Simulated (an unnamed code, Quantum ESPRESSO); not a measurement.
# 1T-TaSSe, 1 layer: response to a perpendicular field, part 3 of 6

How does 1T-TaSSe, 1 layer respond to a gate-like field without added charge?

Quantum ESPRESSO 7.5; plane-wave DFT, PBE, GBRV ultrasoft pseudopotentials; geometry and cross-check by the unnamed code with PAW datasets.

So far. Step 3 (Ground state: no field): The run needed 12 iterations to bring the estimated error under 1e-09 Ry; the largest force on any atom, held or free, is 0.01 eV/Å. Step 4 (Potential by pp.x): The vacuum is flat to 0.1 meV/Å, so its level is well defined. Inside the slab the curve depends on the local part of the pseudopotentials; only the vacuum level has a meaning of its own.

### Step 5. Bands along a path: no field

A bands run reads the converged density and follows the path given under K_POINTS.

Input file f0.bands.in:

```
&control
  prefix = 'f0.bands'
  outdir = './out'
  pseudo_dir = './pseudo'
  calculation = 'bands'
  tefield = .true.
  dipfield = .true.
/
&system
  ibrav = 0
  nat = 3
  ntyp = 3
  ecutwfc = 40
  ecutrho = 200
  occupations = 'smearing'
  smearing = 'fd'
  degauss = 0.004
  edir = 3
  emaxpos = 0.97
  eopreg = 0.04
  eamp = 0.0
  nbnd = 18
/
&electrons
  conv_thr = 1e-07
  mixing_beta = 0.4
  electron_maxstep = 120
  mixing_mode = 'local-TF'
/
ATOMIC_SPECIES
  Se  78.9710  se_pbe_v1.uspp.F.UPF
  Ta  180.9479  ta_pbe_v1.uspp.F.UPF
  S   32.0600  s_pbe_v1.4.uspp.F.UPF
CELL_PARAMETERS angstrom
  3.44261524062094 0.00000000000000 0.00000000000000
  -1.72130762031047 2.98139225383321 -0.00000000000000
  0.00000000000000 -0.00000000000000 20.62453841440000
ATOMIC_POSITIONS crystal
  Se  0.666666666667 0.333333333333 0.423085762222
  Ta  -0.000000000000 -0.000000000000 0.505136831914
  S   0.333333333333 0.666666666667 0.577144980564
K_POINTS crystal_b
4
  0.0000000000 0.0000000000 0.0000000000 14
  0.5000000000 0.0000000000 0.0000000000 14
  0.3333333333 0.3333333333 0.0000000000 14
  0.0000000000 0.0000000000 0.0000000000 1
```

Started as:

```console
$ cp -r out/f0.save out/f0.bands.save
$ cp out/f0.xml out/f0.bands.xml
$ OMP_NUM_THREADS=1 mpirun -n 4 pw.x -nk 4 -in f0.bands.in > f0.bands.out
```

The program printed:

```text
[banner, memory and clock lines left out]
Program PWSCF v.7.5 starts

          URL

     Presently no symmetry can be used with electric field

     Atomic positions and unit cell read from directory:
     ./out/f0.bands.save/

     G-vector sticks info

     bravais-lattice index     =            0
     lattice parameter (alat)  =       6.5056  a.u.
     unit-cell volume          =    1428.5270 (a.u.)^3
     number of atoms/cell      =            3
     number of atomic types    =            3
     number of electrons       =        25.00
     number of Kohn-Sham states=           18
     kinetic-energy cutoff     =      40.0000  Ry
     charge density cutoff     =     200.0000  Ry
     Exchange-correlation=  SLA  PW   PBX  PBC
                           (   1   4   3   4   0   0   0)

     celldm(1)=   6.505600  celldm(2)=   0.000000  celldm(3)=   0.000000
     celldm(4)=   0.000000  celldm(5)=   0.000000  celldm(6)=   0.000000

     crystal axes: (cart. coord. in units of alat)
               a(1) = (   1.000000   0.000000   0.000000 )
               a(2) = (  -0.500000   0.866025  -0.000000 )
               a(3) = (   0.000000  -0.000000   5.990951 )

     reciprocal axes: (cart. coord. in units 2 pi/alat)
               b(1) = (  1.000000  0.577350  0.000000 )
               b(2) = ( -0.000000  1.154701  0.000000 )
               b(3) = ( -0.000000  0.000000  0.166918 )

     PseudoPot. # 1 for Se read from file:
     ./pseudo/se_pbe_v1.uspp.F.UPF
     Pseudo is Ultrasoft + core correction, Zval =  6.0
     Generated by new atomic code, or converted to UPF format
     Using radial grid of  877 points,  6 beta functions with:
                l(1) =   0
                l(2) =   0
                l(3) =   1
                l(4) =   1
                l(5) =   2
                l(6) =   2
     Q(r) pseudized with  8 coefficients,  rinner =    1.300   1.300   1.300
                                                       1.300   1.300

     PseudoPot. # 2 for Ta read from file:
     ./pseudo/ta_pbe_v1.uspp.F.UPF
     Pseudo is Ultrasoft + core correction, Zval = 13.0
     Generated by new atomic code, or converted to UPF format
     Using radial grid of  921 points,  7 beta functions with:
                l(1) =   0
                l(2) =   0
                l(3) =   1
                l(4) =   1
                l(5) =   2
                l(6) =   2
                l(7) =   3
     Q(r) pseudized with  6 coefficients,  rinner =    1.300   1.300   1.300
                                                       1.300   1.300   1.300
                                                       1.300

     PseudoPot. # 3 for S  read from file:
     ./pseudo/s_pbe_v1.4.uspp.F.UPF
     Pseudo is Ultrasoft + core correction, Zval =  6.0
     Generated by new atomic code, or converted to UPF format
     Using radial grid of  907 points,  6 beta functions with:
                l(1) =   0
                l(2) =   0
                l(3) =   1
                l(4) =   1
                l(5) =   2
                l(6) =   2
     Q(r) pseudized with  8 coefficients,  rinner =    1.300   1.300   1.300
                                                       1.300   1.300

     atomic species   valence    mass     pseudopotential
     Se                6.00    78.97100     Se( 1.00)
     Ta               13.00   180.94790     Ta( 1.00)
     S                 6.00    32.06000     S ( 1.00)

     No symmetry found

   Cartesian axes

     site n.     atom                  positions (alat units)
         1        Se     tau(   1) = (   0.5000000   0.2886751   2.5346860  )
         2        Ta     tau(   2) = (   0.0000000  -0.0000000   3.0262499  )
         3        S      tau(   3) = (  -0.0000000   0.5773503   3.4576472  )

     number of k points=    43  Fermi-Dirac smearing, width (Ry)=  0.0040
                       cart. coord. in units 2pi/alat
        k(    1) = (   0.0000000   0.0000000   0.0000000), wk =   0.0465116
        k(    2) = (   0.0357143   0.0206197   0.0000000), wk =   0.0465116
        k(    3) = (   0.0714286   0.0412393   0.0000000), wk =   0.0465116
        k(    4) = (   0.1071429   0.0618590   0.0000000), wk =   0.0465116
        k(    5) = (   0.1428571   0.0824786   0.0000000), wk =   0.0465116
        k(    6) = (   0.1785714   0.1030983   0.0000000), wk =   0.0465116
        k(    7) = (   0.2142857   0.1237179   0.0000000), wk =   0.0465116
        k(    8) = (   0.2500000   0.1443376   0.0000000), wk =   0.0465116
        k(    9) = (   0.2857143   0.1649572   0.0000000), wk =   0.0465116
        k(   10) = (   0.3214286   0.1855769   0.0000000), wk =   0.0465116
        k(   11) = (   0.3571429   0.2061965   0.0000000), wk =   0.0465116
        k(   12) = (   0.3928571   0.2268162   0.0000000), wk =   0.0465116
        k(   13) = (   0.4285714   0.2474358   0.0000000), wk =   0.0465116
        k(   14) = (   0.4642857   0.2680555   0.0000000), wk =   0.0465116
        k(   15) = (   0.5000000   0.2886751   0.0000000), wk =   0.0465116
        k(   16) = (   0.4880952   0.3092948   0.0000000), wk =   0.0465116
        k(   17) = (   0.4761905   0.3299144   0.0000000), wk =   0.0465116
        k(   18) = (   0.4642857   0.3505341   0.0000000), wk =   0.0465116
        k(   19) = (   0.4523810   0.3711537   0.0000000), wk =   0.0465116
        k(   20) = (   0.4404762   0.3917734   0.0000000), wk =   0.0465116
        k(   21) = (   0.4285714   0.4123930   0.0000000), wk =   0.0465116
        k(   22) = (   0.4166667   0.4330127   0.0000000), wk =   0.0465116
        k(   23) = (   0.4047619   0.4536324   0.0000000), wk =   0.0465116
        k(   24) = (   0.3928571   0.4742520   0.0000000), wk =   0.0465116
        k(   25) = (   0.3809524   0.4948717   0.0000000), wk =   0.0465116
        k(   26) = (   0.3690476   0.5154913   0.0000000), wk =   0.0465116
        k(   27) = (   0.3571429   0.5361110   0.0000000), wk =   0.0465116
        k(   28) = (   0.3452381   0.5567306   0.0000000), wk =   0.0465116
        k(   29) = (   0.3333333   0.5773503   0.0000000), wk =   0.0465116
        k(   30) = (   0.3095238   0.5361110   0.0000000), wk =   0.0465116
        k(   31) = (   0.2857143   0.4948717   0.0000000), wk =   0.0465116
        k(   32) = (   0.2619048   0.4536324   0.0000000), wk =   0.0465116
        k(   33) = (   0.2380952   0.4123930   0.0000000), wk =   0.0465116
        k(   34) = (   0.2142857   0.3711537   0.0000000), wk =   0.0465116
        k(   35) = (   0.1904762   0.3299144   0.0000000), wk =   0.0465116
        k(   36) = (   0.1666667   0.2886751   0.0000000), wk =   0.0465116
        k(   37) = (   0.1428571   0.2474358   0.0000000), wk =   0.0465116
[...]
3.6327   5.0079

          k = 0.3214 0.1856 0.0000 (  6077 PWs)   bands (ev):

   -69.3524 -35.9202 -35.8035 -35.7266 -13.9573 -13.4997  -5.9353  -5.1745
    -4.7015  -3.9163  -2.8373  -2.1596  -1.1792   1.4208   1.4503   3.4797
     3.7156   5.1265

          k = 0.3571 0.2062 0.0000 (  6100 PWs)   bands (ev):

   -69.3516 -35.9400 -35.8083 -35.7227 -13.8223 -13.4153  -6.2105  -5.2594
    -4.5768  -3.9634  -3.0223  -2.1574  -1.2763   1.5401   1.6604   3.7922
     3.8154   4.8175

          k = 0.3929 0.2268 0.0000 (  6092 PWs)   bands (ev):

   -69.3510 -35.9563 -35.8122 -35.7195 -13.7320 -13.3111  -6.4942  -5.2782
    -4.4787  -4.0100  -3.1528  -2.1449  -1.3482   1.6513   1.8791   3.8556
     4.0517   4.6211

          k = 0.4286 0.2474 0.0000 (  6084 PWs)   bands (ev):

   -69.3505 -35.9685 -35.8151 -35.7171 -13.6798 -13.2088  -6.7286  -5.2472
    -4.4679  -4.0484  -3.1989  -2.1308  -1.3995   1.7451   2.0873   3.9021
     3.9769   4.6598

          k = 0.4643 0.2681 0.0000 (  6076 PWs)   bands (ev):

   -69.3501 -35.9762 -35.8169 -35.7155 -13.6532 -13.1353  -6.8810  -5.1980
    -4.5157  -4.0734  -3.1886  -2.1207  -1.4313   1.8089   2.2496   3.8301
     3.9302   4.4694

          k = 0.5000 0.2887 0.0000 (  6074 PWs)   bands (ev):

   -69.3500 -35.9787 -35.8175 -35.7150 -13.6450 -13.1088  -6.9337  -5.1729
    -4.5458  -4.0820  -3.1770  -2.1170  -1.4422   1.8317   2.3137   3.7711
     3.9395   4.3874

          k = 0.4881 0.3093 0.0000 (  6068 PWs)   bands (ev):

   -69.3500 -35.9783 -35.8182 -35.7149 -13.6415 -13.1093  -6.9258  -5.1753
    -4.5418  -4.0880  -3.1747  -2.2066  -1.3661   1.8244   2.3034   3.7855
     3.8948   4.4343

          k = 0.4762 0.3299 0.0000 (  6076 PWs)   bands (ev):

   -69.3500 -35.9773 -35.8204 -35.7148 -13.6311 -13.1109  -6.9022  -5.1827
    -4.5298  -4.1046  -3.1694  -2.4087  -1.2032   1.8041   2.2725   3.7879
     3.8284   4.5497

          k = 0.4643 0.3505 0.0000 (  6068 PWs)   bands (ev):

   -69.3499 -35.9753 -35.8241 -35.7144 -13.6140 -13.1137  -6.8632  -5.1954
    -4.5104  -4.1280  -3.1649  -2.6547  -1.0185   1.7749   2.2217   3.6591
     3.8896   4.7066

          k = 0.4524 0.3712 0.0000 (  6066 PWs)   bands (ev):

   -69.3499 -35.9727 -35.8291 -35.7141 -13.5907 -13.1176  -6.8090  -5.2136
    -4.4846  -4.1538  -3.1664  -2.9177  -0.8328   1.7412   2.1520   3.5253
     3.9639   4.8947

          k = 0.4405 0.3918 0.0000 (  6064 PWs)   bands (ev):

   -69.3498 -35.9694 -35.8354 -35.7136 -13.5618 -13.1228  -6.7402  -5.2371
    -4.4550  -4.1779  -3.1898  -3.1730  -0.6512   1.7054   2.0649   3.4009
     4.0407   5.1076

          k = 0.4286 0.4124 0.0000 (  6082 PWs)   bands (ev):

   -69.3497 -35.9656 -35.8429 -35.7131 -13.5280 -13.1292  -6.6574  -5.2654
    -4.4279  -4.1968  -3.4432  -3.2035  -0.4739   1.6676   1.9627   3.2970
     4.1109   5.3377

          k = 0.4167 0.4330 0.0000 (  6090 PWs)   bands (ev):

   -69.3495 -35.9610 -35.8511 -35.7125 -13.4904 -13.1371  -6.5614  -5.2972
    -4.4207  -4.2050  -3.6748  -3.2449  -0.2990   1.6251   1.8483   3.2229
     4.1663   5.5448

          k = 0.4048 0.4536 0.0000 (  6068 PWs)   bands (ev):

   -69.3494 -35.9557 -35.8599 -35.7119 -13.4500 -13.1463  -6.4532  -5.3307
    -4.4703  -4.1907  -3.8506  -3.3018  -0.1245   1.5742   1.7249   3.1864
     4.2001   5.6000

          k = 0.3929 0.4743 0.0000 (  6072 PWs)   bands (ev):

   -69.3493 -35.9500 -35.8693 -35.7113 -13.4083 -13.1570  -6.3338  -5.3641
    -4.6010  -4.1518  -3.9464  -3.3730   0.0518   1.5118   1.5958   3.1908
     4.2060   5.5932

          k = 0.3810 0.4949 0.0000 (  6084 PWs)   bands (ev):

   -69.3492 -35.9438 -35.8789 -35.7109 -13.3668 -13.1692  -6.2049  -5.3957
    -4.7858  -4.0982  -3.9774  -3.4561   0.2311   1.4375   1.4644   3.2358
     4.1791   5.5608

          k = 0.3690 0.5155 0.0000 (  6074 PWs)   bands (ev):

   -69.3491 -35.9371 -35.8884 -35.7104 -13.3273 -13.1828  -6.0683  -5.4250
    -4.9852  -4.0373  -3.9740  -3.5478   0.4142   1.3338   1.3545   3.3171
     4.1165   5.5208

          k = 0.3571 0.5361 0.0000 (  6088 PWs)   bands (ev):

   -69.3490 -35.9301 -35.8978 -35.7101 -13.2917 -13.1976  -5.9278  -5.4545
    -5.1718  -3.9723  -3.9551  -3.6442   0.5998   1.2092   1.2654   3.4272
     4.0199   5.4869

          k = 0.3452 0.5567 0.0000 (  6072 PWs)   bands (ev):

   -69.3490 -35.9228 -35.9063 -35.7099 -13.2629 -13.2124  -5.7928  -5.4975
    -5.3122  -3.9332  -3.9036  -3.7402   0.7795   1.0999   1.1756   3.5548
     3.8994   5.4660

          k = 0.3333 0.5774 0.0000 (  6078 PWs)   bands (ev):

   -69.3490 -35.9170 -35.9127 -35.7099 -13.2493 -13.2210  -5.7148  -5.5440
    -5.3605  -3.9201  -3.8431  -3.8153   0.8830   1.0616   1.1034   3.6461
     3.8097   5.4594

          k = 0.3095 0.5361 0.0000 (  6084 PWs)   bands (ev):

   -69.3491 -35.9287 -35.8988 -35.7102 -13.2791 -13.2146  -5.8818  -5.4752
    -5.1943  -4.0207  -3.8858  -3.6655   0.7313   0.9208   1.4212   3.3935
     4.0595   5.4823

          k = 0.2857 0.4949 0.0000 (  6088 PWs)   bands (ev):

   -69.3493 -35.9372 -35.8826 -35.7114 -13.3233 -13.2471  -6.0170  -5.4459
    -4.8955  -4.1206  -3.9399  -3.4789   0.5538   0.7932   1.7708   3.1066
     4.3364   5.5469

          k = 0.2619 0.4536 0.0000 (  6103 PWs)   bands (ev):

   -69.3497 -35.9400 -35.8665 -35.7135 -13.3723 -13.3332  -6.0352  -5.4234
    -4.6276  -4.1224  -4.0420  -3.2697   0.3821   0.6990   2.0144   2.9094
     4.4891   5.6558

          k = 0.2381 0.4124 0.0000 (  6093 PWs)   bands (ev):

   -69.3504 -35.9362 -35.8508 -35.7167 -13.4751 -13.4198  -5.9373  -5.4028
    -4.4879  -4.1851  -3.9381  -3.0432   0.2113   0.6206   2.1090   2.8043
     4.4561   5.7938

          k = 0.2143 0.3712 0.0000 (  6093 PWs)   bands (ev):

   -69.3512 -35.9264 -35.8358 -35.7206 -13.6563 -13.4717  -5.7529  -5.3630
    -4.5909  -4.1229  -3.6959  -2.8099   0.0500   0.5427   2.0934   2.7289
     4.2519   5.8338

          k = 0.1905 0.3299 0.0000 (  6097 PWs)   bands (ev):

   -69.3521 -35.9109 -35.8220 -35.7252 -13.8664 -13.5227  -5.5647  -5.2717
    -4.7565  -3.9542  -3.4393  -2.5858  -0.0822   0.4691   1.9701   2.7074
     3.9386   5.4610

          k = 0.1667 0.2887 0.0000 (  6119 PWs)   bands (ev):

   -69.3532 -35.8909 -35.8096 -35.7304 -14.0894 -13.5724  -5.4717  -5.2623
    -4.6607  -3.7726  -3.1828  -2.3926  -0.1672   0.4169   1.7397   2.7799
     3.5831   5.0587

          k = 0.1429 0.2474 0.0000 (  6139 PWs)   bands (ev):

   -69.3543 -35.8677 -35.7987 -35.7360 -14.3108 -13.6196  -5.5947  -5.2190
    -4.3145  -3.5924  -2.9114  -2.2495  -0.2032   0.4002   1.4601   2.9129
     3.2432   4.6911

          k = 0.1190 0.2062 0.0000 (  6141 PWs)   bands (ev):

   -69.3554 -35.8432 -35.7894 -35.7414 -14.5179 -13.6629  -5.8217  -5.0609
    -4.0291  -3.3099  -2.6411  -2.1460  -0.2063   0.4075   1.1740   2.9789
     3.0689   4.3672

          k = 0.0952 0.1650 0.0000 (  6139 PWs)   bands (ev):

   -69.3564 -35.8195 -35.7818 -35.7463 -14.7008 -13.7011  -6.0393  -4.8518
    -3.9395  -2.8397  -2.4853  -1.9733  -0.1953   0.3878   0.8971   2.8565
     3.2222   4.0874

          k = 0.0714 0.1237 0.0000 (  6139 PWs)   bands (ev):

   -69.3573 -35.7986 -35.7758 -35.7505 -14.8511 -13.7327  -6.2224  -4.6076
    -3.9486  -2.5892  -2.2141  -1.6612  -0.1822   0.2846   0.6271   2.9164
     3.3530   3.8482

          k = 0.0476 0.0825 0.0000 (  6153 PWs)   bands (ev):

   -69.3579 -35.7823 -35.7717 -35.7537 -14.9628 -13.7563  -6.3597  -4.3499
    -3.9826  -2.7354  -1.6354  -1.3044  -0.1751   0.0946   0.3486   3.1252
     3.4474   3.6478

          k = 0.0238 0.0412 0.0000 (  6179 PWs)   bands (ev):

   -69.3583 -35.7719 -35.7692 -35.7558 -15.0315 -13.7710  -6.4445  -4.1235
    -4.0115  -2.9099  -1.0966  -0.9711  -0.1940  -0.1380   0.0639   3.3743
     3.4885   3.5179

          k = 0.0000 0.0000 0.0000 (  6211 PWs)   bands (ev):

   -69.3585 -35.7685 -35.7685 -35.7566 -15.0547 -13.7759  -6.4732  -4.0223
    -4.0223  -2.9952  -0.7889  -0.7889  -0.2865  -0.2865  -0.0635   3.4230
     3.5230   3.5230

     XML data file, pseudopotentials, collected wavefunctions

[key lines of the parts left out:]
Dipole field         -0.0004 Ry au,
```

Band numbers count within the set of bands kept for display. Electronic bands along the path, in eV, zero at the Fermi level; # counts the bands kept:

```
  point     #3     #4     #5     #6     #7    #8    #9   #10
      Γ  -3.64  -2.62  -0.41  -0.41   0.09  0.09  0.32  3.80
halfway  -3.89  -3.48  -2.12  -1.71  -0.52  1.46  1.54  3.28
      M  -4.17  -3.70  -2.80  -1.74  -1.06  2.21  2.69  4.15
halfway  -4.04  -3.83  -3.30  -2.87   0.08  2.00  2.23  3.60
      K  -4.98  -3.54  -3.46  -3.44   1.26  1.44  1.48  4.02
halfway  -4.28  -3.39  -2.80  -2.01   0.21  0.80  2.12  3.16
      Γ  -3.64  -2.62  -0.41  -0.41   0.09  0.09  0.32  3.80
```

### Step 6. Self-consistent run: field 0.1 V/Å

eamp is the field in Hartree atomic units (1 a.u. = 51.42 V/Å). With dipfield on, it is the field in the vacuum beside an isolated sheet. The run starts from the density of the one before.

Input file f1.in:

```
&control
  prefix = 'f1'
  outdir = './out'
  pseudo_dir = './pseudo'
  calculation = 'scf'
  tprnfor = .true.
  tefield = .true.
  dipfield = .true.
/
&system
  ibrav = 0
  nat = 3
  ntyp = 3
  ecutwfc = 40
  ecutrho = 200
  occupations = 'smearing'
  smearing = 'fd'
  degauss = 0.004
  edir = 3
  emaxpos = 0.97
  eopreg = 0.04
  eamp = 0.00194469
/
&electrons
  conv_thr = 1e-09
  mixing_beta = 0.4
  electron_maxstep = 120
  mixing_mode = 'plain'
  startingpot = 'file'
/
ATOMIC_SPECIES
  Se  78.9710  se_pbe_v1.uspp.F.UPF
  Ta  180.9479  ta_pbe_v1.uspp.F.UPF
  S   32.0600  s_pbe_v1.4.uspp.F.UPF
CELL_PARAMETERS angstrom
  3.44261524062094 0.00000000000000 0.00000000000000
  -1.72130762031047 2.98139225383321 -0.00000000000000
  0.00000000000000 -0.00000000000000 20.62453841440000
ATOMIC_POSITIONS crystal
  Se  0.666666666667 0.333333333333 0.423085762222
  Ta  -0.000000000000 -0.000000000000 0.505136831914
  S   0.333333333333 0.666666666667 0.577144980564
K_POINTS automatic
  12 12 1 0 0 0
```

Started as:

```console
$ cp -r out/f0.save out/f1.save
$ OMP_NUM_THREADS=1 mpirun -n 4 pw.x -nk 4 -in f1.in > f1.out
```

The program printed:

```text
[banner, memory and clock lines left out]
Program PWSCF v.7.5 starts
[...]
number of electrons       =        25.00
     number of Kohn-Sham states=           17
     kinetic-energy cutoff     =      40.0000  Ry
     charge density cutoff     =     200.0000  Ry
[...]
number of k points=    74  Fermi-Dirac smearing, width (Ry)=  0.0040
[...]
Dense  grid:    68341 G-vectors     FFT dimensions: (  30,  30, 180)
[...]
The initial density is read from file :
[...]
negative rho (up, down):  9.713E-02 0.000E+00
[...]
Starting wfcs are   21 randomized atomic wfcs
[...]
negative rho (up, down):  9.712E-02 0.000E+00
[...]
estimated scf accuracy    <       0.00884730 Ry
[...]
negative rho (up, down):  9.712E-02 0.000E+00
[...]
estimated scf accuracy    <       0.09012025 Ry
[...]
negative rho (up, down):  9.712E-02 0.000E+00
[...]
estimated scf accuracy    <       0.00008959 Ry
[...]
negative rho (up, down):  9.712E-02 0.000E+00
[...]
estimated scf accuracy    <       0.00000912 Ry
[...]
negative rho (up, down):  9.713E-02 0.000E+00
[...]
estimated scf accuracy    <       0.00000125 Ry
[...]
negative rho (up, down):  9.713E-02 0.000E+00
[...]
estimated scf accuracy    <       0.00000015 Ry
[...]
negative rho (up, down):  9.713E-02 0.000E+00
[...]
estimated scf accuracy    <          5.3E-09 Ry
[...]
negative rho (up, down):  9.713E-02 0.000E+00
[...]
estimated scf accuracy    <          3.2E-09 Ry
[...]
negative rho (up, down):  9.713E-02 0.000E+00
[...]
Computed dipole along edir(3) :
        Dipole                0.0122 Ry au,          0.0311 Debye
        Dipole field          0.0001 Ry au,
        E field amplitude [Ha a.u.]:  1.9447E-03
        Potential amp.        0.1375 Ry
        Total length         37.4157 bohr
[...]
the Fermi energy is    -0.3683 ev
!    total energy              =    -209.78111602 Ry
     estimated scf accuracy    <          9.4E-11 Ry
     smearing contrib. (-TS)   =      -0.00121574 Ry
     internal energy E=F+TS    =    -209.77990028 Ry
[...]
one-electron contribution =    -906.54740240 Ry
     hartree contribution      =     452.90851120 Ry
     xc contribution           =     -80.38534255 Ry
     ewald contribution        =     324.24437976 Ry
     electric field correction =      -0.00004629 Ry
     convergence has been achieved in   9 iterations
     negative rho (up, down):  9.713E-02 0.000E+00
[...]
Total force =     0.000960     Total SCF correction =     0.000042
[...]
```

Read from the output:

```
free energy             : -2854.2175 eV
energy at zero smearing : -2854.2092 eV
Fermi energy            : -0.3683 eV
dipole along the normal : 0.006475 e·Å
```

The dipole goes from -0.0232 to 0.0065 e Å, 0.2963 e Å per V/Å.

### Step 7. Electrostatic potential

Input file f1.pot.in:

```
&inputpp
  prefix = 'f1'
  outdir = './out'
  filplot = 'f1.pot.dat'
  plot_num = 11
/
```

Started as:

```console
$ OMP_NUM_THREADS=1 mpirun -n 4 pp.x -in f1.pot.in > f1.pot.out
```

Numbers from this step:

- slope of the potential above: 0.1000 eV/Å
- upper vacuum line continued to the top atoms, over the Fermi level: 4.914 eV
- slope of the potential below: 0.09997 eV/Å
- lower vacuum line continued to the bottom atoms, over the Fermi level: 4.710 eV

The slope in the vacuum is 0.100 eV/Å for an applied 0.10 V/Å, as it should be.

(Continued in part 4 of 6.)

[Logs are printed without paths, hosts, clocks, repeated set-up lines and the standing remarks that a program may print on its own settings, such as how far it seeks lower states.]

[Hosts, paths, dates, database ids (printed as entryN), source tags and the programs' standing remarks are cut or masked in the printed files.]

[Maps of the electrostatic potential energy from the unnamed code leave out the sawtooth potential of an applied field or a dipole correction, so their vacuum need not be flat; planar profiles and work functions include it.]
